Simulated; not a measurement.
# IrCl3 monolayer in a perpendicular field, part 4 of 4

Wanted: the out-of-plane response of the IrCl3 monolayer. A positive field points along +c.

Plane-wave DFT, PBE-D3(BJ), built-in PAW (the session's first sound run).

So far. Step 12 (Response, atoms relaxed): The induced dipole is that of a conductor 4.12 Å thick. Step 13 (With spin-orbit coupling, k-mesh 6×6×1): The gap is 1.90 eV, with the valence edge 5.93 eV and the conduction edge 4.03 eV under the upper vacuum level.

### Step 14. With spin-orbit coupling, k-mesh 6×6×1, field 0.2 V/Å

Level of this step: plane-wave DFT, PBE, fully relativistic PAW with spin-orbit coupling.

The same in a field along the normal.

input.yaml

```yaml
crystal:
  lattice:
    - [6.0647378706, 0.0, 0.0]
    - [-3.0323689353, 5.2522170632, 0.0]
    - [0.0, 0.0, 20.598315505]
  atoms:
    - { symbol: Cl, position: [0.6488078944, 0.0, 0.4369289323] }
    - { symbol: Cl, position: [0.0, 0.6488078944, 0.4369289323] }
    - { symbol: Cl, position: [0.3511921056, 0.3511921056, 0.4369289323] }
    - { symbol: Ir, position: [0.3333333333, 0.6666666667, 0.5] }
    - { symbol: Ir, position: [0.6666666667, 0.3333333333, 0.5] }
    - { symbol: Cl, position: [0.3511921056, 0.0, 0.5630710677] }
    - { symbol: Cl, position: [0.0, 0.3511921056, 0.5630710677] }
    - { symbol: Cl, position: [0.6488078944, 0.6488078944, 0.5630710677] }
kpoints:
  mp_grid: { grid: [6, 6, 1] }
  band_path: { path: [[0, 0, 0], [0.12, 0, 0]], npoints: 24 }
hamiltonian:
  xc: pbe
  pseudopotentials: { kind: paw_fr }
magnetization:
  noncollinear: true
  spin_orbit: true
scf:
  occupations: { method: fermi_dirac, width: 0.02585 }
  convergence: { dr2_threshold: 1.0e-09 }
efield:
  axis: 3
  dipole_correction: true
  ramp_position: 0.9379
  ramp_width: 0.1243
  amplitude: 0.2
output:
  write_potential: true
  write_density: true
  volumetric_format: npy
```

Launch:

```
$ dft run input.yaml --threads 4 --pin off --max-ram 6144MiB --backend cpu --events-out ev --progress --plain --runs-dir out
```

Numbers of over 12 decimals in the logs are rounded to 6 here.

The log of the run:

```text
[...]
Crystal: 8 atoms, lattice volume = 656.125 Å³
Basis set: ecut = 420 eV, 12771 PW (Γ)
Bands: 92, of which v1, the nominal top of the filled ones, is band 76 counted from 1 (75 counted from 0)
Symmetry: 6 space group operations + 6 with time reversal
k-points: 7 of 36 (time reversal used)
[...]
k-point 1: bands = [... 72 lower, -2.8610, -2.8533, -2.6874, -2.6850, -0.6250, -0.6234, -0.5189, -0.5172, ... 12 higher]
  k-point 2: bands = [... 72 lower, -2.8099, -2.8015, -2.6353, -2.6337, -0.6693, -0.6663, -0.5624, -0.5594, ... 12 higher]
  k-point 6: bands = [... 72 lower, -2.7618, -2.7618, -2.6762, -2.6642, -0.6532, -0.6532, -0.5396, -0.5377, ... 12 higher]
[key lines of the parts left out:]
SCF converged after 11 iterations
Magnetization: |M| = 0.0000 μB,  M = (+0.0000, +0.0000, +0.0000) μB
Free energy (F): -30415.506803 eV
Fermi energy:    -1.652252 eV
Dipole field:    D = 0.039237 V/Å  (p = 0.142274 e·Å, saw-weighted, corrected)
```

Run time: 90 s. Hardware: 4 threads of Intel Xeon Platinum 8488C (Sapphire Rapids), shared host; peak memory 3.9 GiB; 5.9 min of CPU time.

Numbers from this step:

```yaml
gap_on_the_k_mesh: 1.900 eV
dipole_along_the_normal: 0.1423 e·Å
smallest_direct_gap_along_the_path: 2.061 eV
gap_the_smaller_of_path_and_mesh: 1.900 eV
```

The dipole is 0.142 e·Å, and the gap 1.900 eV.

### Step 15. A changed input

This step: plane-wave DFT, PBE-D3(BJ), built-in PAW.

A run with a changed input: it repeats the earlier run at 0.03 V/Å with crystal.symmetry to detect: false and kpoints.mp_grid.shift to [0.5, 0.5, 0.0].

input.yaml: that of step 14 with these lines changed.

```diff
@@ -14,14 +14,14 @@
     - { symbol: Cl, position: [0.6488078944, 0.6488078944, 0.5630710677] }
+  symmetry: { detect: false }
 kpoints:
-  mp_grid: { grid: [6, 6, 1] }
-  band_path: { path: [[0, 0, 0], [0.12, 0, 0]], npoints: 24 }
+  mp_grid: { grid: [12, 12, 1], shift: [0.5, 0.5, 0.0] }
+  band_path:
+    path: [[0, 0, 0], [0.5, 0, 0], [0.33333333, 0.33333333, 0], [0, 0, 0]]
+    npoints: 16
 hamiltonian:
   xc: pbe
-  pseudopotentials: { kind: paw_fr }
-magnetization:
-  noncollinear: true
-  spin_orbit: true
+  dispersion: d3bj
 scf:
   occupations: { method: fermi_dirac, width: 0.02585 }
-  convergence: { dr2_threshold: 1.0e-09 }
+  convergence: { dr2_threshold: 1.0e-10 }
 efield:
@@ -29,5 +29,5 @@
   dipole_correction: true
-  ramp_position: 0.9379
-  ramp_width: 0.1243
-  amplitude: 0.2
+  ramp_position: 0.97
+  ramp_width: 0.06
+  amplitude: 0.03
 output:
```

The log of the run:

```text
[...]
Crystal: 8 atoms, lattice volume = 656.125 Å³
Basis set: ecut = 420 eV, 12771 PW (Γ)
Bands: 46, of which v1, the nominal top of the filled ones, is band 38 counted from 1 (37 counted from 0)
Symmetry: 1 space group operations
k-points: 72 of 144 (time reversal used)
[...]
SCF iter  12: F=-30353.063274 eV  HF=-30353.063274 eV  |F-HF|=7.28e-12  |Δ(HF+E_count)|=  6.18e-11  Δρ=8.60e-8  dr2=4.94e-11  ethr=1.00e-12  p=0.021 e·Å  D=5.89e-3 V/Å  ΔV_dip=-0.12 eV  dr2_dipole=1.12e-13  V_vac-E_F(+/−)=5.32/4.88 eV  ⟨swp⟩=8.5  Hψ=11736  notcnv=0
SCF 1 converged in 12 iterations: F = -30353.063274 eV  dr2 = 4.94e-11
[...]
SCF converged after 12 iterations
Free energy (F): -30353.063274 eV
[...]
Internal energy: -30353.063274 eV  (E = F + TS)
E sigma→0 (E₀):  -30353.063274 eV
Fermi energy:    -1.765651 eV
Dipole field:    D = 0.005893 V/Å  (p = 0.021367 e·Å, saw-weighted, corrected)
Work function:   not extracted (applied field tilts the vacuum); planar V_es + V_field profile in the machine report
[...]
--- Band table (eV; the first three rows and the last of 72) ---
  k-point 0: bands = [... 34 lower, -3.4408, -3.1660, -2.9145, -2.9090, -0.6159, -0.6096, -0.3922, -0.3646, ... 4 higher]
  k-point 1: bands = [... 34 lower, -3.3833, -3.1044, -2.9294, -2.9057, -0.6298, -0.6038, -0.4708, -0.3754, ... 4 higher]
  k-point 2: bands = [... 34 lower, -3.3377, -3.0275, -2.9390, -2.8865, -0.6513, -0.6057, -0.5391, -0.3986, ... 4 higher]
  k-point 71: bands = [... 34 lower, -3.3915, -3.0042, -2.8412, -2.8045, -0.7073, -0.6315, -0.4911, -0.4837, ... 4 higher]
```

Wall time 51 s (4 threads); peak memory 2.5 GiB.

This step gave:

| Item | Value |
| --- | --- |
| gap on the k-mesh | 2.075 eV |
| dipole along the normal | 0.02137 e·Å |
| gap along the path | 2.072 eV |
| smallest direct gap along the path | 2.081 eV |
| gap, the smaller of path and mesh | 2.072 eV |

Deep bands are left out, so band numbers here count from the lowest band kept and differ from the log's. Electronic bands along the path, in eV, zero at the Fermi level of the run, which the smearing sets inside the gap; v1 is the highest filled band, c1 the lowest empty one:

| point | v4 | v3 | v2 | v1 | c1 | c2 | c3 | c4 |
| --- | --- | --- | --- | --- | --- | --- | --- | --- |
| Γ | -1.70 | -1.42 | -1.14 | -1.14 | 1.15 | 1.15 | 1.40 | 1.40 |
| halfway | -1.57 | -1.25 | -1.17 | -1.11 | 1.13 | 1.14 | 1.22 | 1.36 |
| M | -1.64 | -1.24 | -1.07 | -1.03 | 1.05 | 1.14 | 1.27 | 1.28 |
| halfway | -1.65 | -1.26 | -1.08 | -1.08 | 1.07 | 1.15 | 1.25 | 1.35 |
| K | -1.63 | -1.33 | -1.10 | -1.10 | 1.09 | 1.19 | 1.19 | 1.42 |
| halfway | -1.55 | -1.23 | -1.16 | -1.12 | 1.06 | 1.19 | 1.22 | 1.35 |
| Γ | -1.70 | -1.42 | -1.14 | -1.14 | 1.15 | 1.15 | 1.40 | 1.40 |

| quantity | this run | earlier run | difference |
| --- | --- | --- | --- |
| dipole along the normal (e·Å) | 0.02137 | 0.02137 | 8.6e-7 |
| gap along the path (eV) | 2.072 | 2.072 | -1.0e-6 |
| smallest direct gap along the path (eV) | 2.081 | 2.081 | 0 |
| gap on the k-mesh (eV) | 2.075 | 2.075 | 2.4e-4 |

Nothing in the table moves by 0.01 in its unit (for the dipole 0.5 % and 5e-5 e·Å). The run took 12 SCF cycles against 11.

On this path the gap is nearly direct (within 0.01 eV), 2.07 eV, with the valence top at M and the conduction bottom between K and Γ.

### Step 16. The same run with other settings

Another changed input: it repeats the earlier run at 0.03 V/Å with basis.ecutrho_ratio to 4, scf.mixing.algorithm to msr1, scf.mixing.beta to 0.7, scf.mixing.ndim to 8 and scf.convergence.dr2_threshold from 1e-10 to 1e-11.

input.yaml: that of step 15 with these lines changed.

```diff
@@ -14,5 +14,4 @@
     - { symbol: Cl, position: [0.6488078944, 0.6488078944, 0.5630710677] }
-  symmetry: { detect: false }
 kpoints:
-  mp_grid: { grid: [12, 12, 1], shift: [0.5, 0.5, 0.0] }
+  mp_grid: { grid: [12, 12, 1] }
   band_path:
@@ -25,3 +24,4 @@
   occupations: { method: fermi_dirac, width: 0.02585 }
-  convergence: { dr2_threshold: 1.0e-10 }
+  convergence: { dr2_threshold: 1.0e-11 }
+  mixing: { algorithm: msr1, beta: 0.7, ndim: 8 }
 efield:
@@ -36 +36,3 @@
   volumetric_format: npy
+basis:
+  ecutrho_ratio: 4
```

The log of the run:

```text
[...]
Crystal: 8 atoms, lattice volume = 656.125 Å³
Basis set: ecut = 420 eV, 12771 PW (Γ)
Bands: 46, of which v1, the nominal top of the filled ones, is band 38 counted from 1 (37 counted from 0)
Symmetry: 6 space group operations
k-points: 19 of 144 (time reversal used)
[...]
SCF iter  12: F=-30353.063276 eV  HF=-30353.063276 eV  |F-HF|=2.55e-11  |Δ(HF+E_count)|=  4.37e-11  Δρ=1.33e-8  dr2=1.02e-12  ethr=1.00e-12  p=0.021 e·Å  D=5.89e-3 V/Å  ΔV_dip=-0.12 eV  dr2_dipole=1.51e-14  V_vac-E_F(+/−)=5.32/4.88 eV  ⟨swp⟩=10.6  Hψ=2529  notcnv=0
SCF 1 converged in 12 iterations: F = -30353.063276 eV  dr2 = 1.02e-12
[...]
SCF converged after 12 iterations
Free energy (F): -30353.063276 eV
[...]
Internal energy: -30353.063276 eV  (E = F + TS)
E sigma→0 (E₀):  -30353.063276 eV
Fermi energy:    -1.765654 eV
Dipole field:    D = 0.005893 V/Å  (p = 0.021368 e·Å, saw-weighted, corrected)
Work function:   not extracted (applied field tilts the vacuum); planar V_es + V_field profile in the machine report
[...]
--- Band table (eV; the first three rows and the last of 19) ---
  k-point 0: bands = [... 34 lower, -3.4614, -3.1833, -2.9088, -2.9088, -0.6117, -0.6117, -0.3619, -0.3619, ... 4 higher]
  k-point 1: bands = [... 34 lower, -3.4298, -3.1600, -2.9163, -2.9088, -0.6168, -0.6096, -0.4015, -0.3657, ... 4 higher]
  k-point 2: bands = [... 34 lower, -3.3677, -3.0890, -2.9331, -2.9025, -0.6285, -0.6078, -0.4880, -0.3796, ... 4 higher]
  k-point 18: bands = [... 34 lower, -3.3950, -3.0911, -2.8630, -2.8630, -0.6753, -0.5760, -0.5760, -0.3505, ... 4 higher]
```

Wall time 20 s (4 threads); peak memory 1.4 GiB; 77 s of CPU time.

Electronic bands along the path, in eV, zero at the Fermi level of the run, which the smearing sets inside the gap:

| point | band 35 | band 36 | band 37 | band 38 | band 39 | band 40 | band 41 | band 42 |
| --- | --- | --- | --- | --- | --- | --- | --- | --- |
| Γ | -1.70 | -1.42 | -1.14 | -1.14 | 1.15 | 1.15 | 1.40 | 1.40 |
| halfway | -1.57 | -1.25 | -1.17 | -1.11 | 1.13 | 1.14 | 1.22 | 1.36 |
| M | -1.64 | -1.24 | -1.07 | -1.03 | 1.05 | 1.14 | 1.27 | 1.28 |
| halfway | -1.65 | -1.26 | -1.08 | -1.08 | 1.07 | 1.15 | 1.25 | 1.35 |
| K | -1.63 | -1.33 | -1.10 | -1.10 | 1.09 | 1.19 | 1.19 | 1.42 |
| halfway | -1.55 | -1.23 | -1.16 | -1.12 | 1.06 | 1.19 | 1.22 | 1.35 |
| Γ | -1.70 | -1.42 | -1.14 | -1.14 | 1.15 | 1.15 | 1.40 | 1.40 |

| quantity | this run | earlier run | difference |
| --- | --- | --- | --- |
| dipole along the normal (e·Å) | 0.02137 | 0.02137 | 1.4e-6 |
| gap along the path (eV) | 2.072 | 2.072 | 0 |
| smallest direct gap along the path (eV) | 2.081 | 2.081 | 0 |
| gap on the k-mesh (eV) | 2.075 | 2.075 | -1.5e-7 |

Nothing in the table moves by 0.01 in its unit (for the dipole 0.5 % and 5e-5 e·Å). The run took 12 SCF cycles against 11.

The path shows a nearly direct (within 0.01 eV) gap of 2.07 eV (valence top at M, conduction bottom between K and Γ).

### Step 17. What came out

| Quantity | Value |
| --- | --- |
| gap without field | 2.07 eV |
| ionisation energy, upper face | 6.14 eV |
| electron affinity, upper face | 4.07 eV |
| equivalent conductor thickness, atoms held | 4.05 Å |
| equivalent conductor thickness, atoms relaxed | 4.12 Å |

**Reading.** The induced dipole equals that of a perfect conductor 4.05 Å thick, while the outer atoms lie 2.60 Å apart; an out-of-plane ε follows only once a thickness t is chosen, by 1 − 1/ε = 4.05 Å / t. The gap stays within 0.01 eV of 2.07 eV over the fields run, up to 0.25 V/Å in size. Letting the atoms follow the field adds 0.08 Å to the equivalent conductor thickness: the ionic part of the response. Semilocal functionals give gaps that are too small, and excitons are not included. The field series itself is without spin-orbit coupling.

[Logs are printed without paths, hosts, clocks, repeated set-up lines and the standing remarks that a program may print on its own settings, such as how far it seeks lower states.]

[Hosts, paths, dates, database ids (printed as entryN), source tags and the programs' standing remarks are cut or masked in the printed files.]

[Maps of the electrostatic potential energy from the program leave out the sawtooth potential of an applied field or a dipole correction, so their vacuum need not be flat; planar profiles and work functions include it.]
